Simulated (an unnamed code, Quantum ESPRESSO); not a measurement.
# BaZrO3, cubic perovskite type, strained in the (001) plane: the gap on the mesh at a withheld member of a series

**Set-up.** Quantum ESPRESSO 7.5, PBE, PseudoDojo norm-conserving. The cubic cell is relaxed first; each member is held at its strain in the plane while the axis along [001] relaxes. pwcond (ikind = 0) gives the complex bands along [001] at three points across. Fixed occupations. The series steps biaxial strain in the plane.

| biaxial strain in the plane | gap on the mesh (eV) |
| --- | --- |
| -4 % | 3.128 |
| -3 % | 3.138 |
| -2 % | 3.147 |
| -1 % | 3.155 |
| 1 % | 3.075 |
| 2 % | 2.994 |
| 3 % | 2.917 |
| 4 % | 2.843 |

To predict: What is the gap on the mesh at 0 %?

**Worked estimate.** The rows at -1 % and 1 % give a slope of (3.075 − (3.155))/(1 − (−1)) = −0.04, so a straight line gives 3.115 eV. A parabola through these and the row at -2 % gives 3.131 eV.

**The withheld run.** 3.159 eV. The line misses by −0.044 and the parabola by −0.028 eV. Neither catches the point well; the series is not smooth on this step.

Caveats: Atoms keep their symmetric sites, so polar or tilted distortions are left out; semilocal gaps and decay constants are too small; no spin-orbit coupling; three points across.

Wall times in the study that this comes from, which may hold more runs than are used here (PBE, BaZrO3, 5 atoms), all on 4 MPI ranks of Arm Neoverse V1, shared host:

| program | run | k-mesh | cutoff | runs | wall time |
| --- | --- | --- | --- | --- | --- |
| Quantum ESPRESSO's pw.x | cell relaxation | 6×6×6 | 90 Ry | 9 | 57 s to 4.1 min each |
| Quantum ESPRESSO's pw.x | SCF | 6×6×6 | 72 Ry | 9 | 14 to 32 s each |
| Quantum ESPRESSO's pwcond.x | complex bands | – | – | 9 | 2.8 to 3.7 min each |

Each time is that of one step. Some steps read the files of earlier runs, which need not all be listed here.
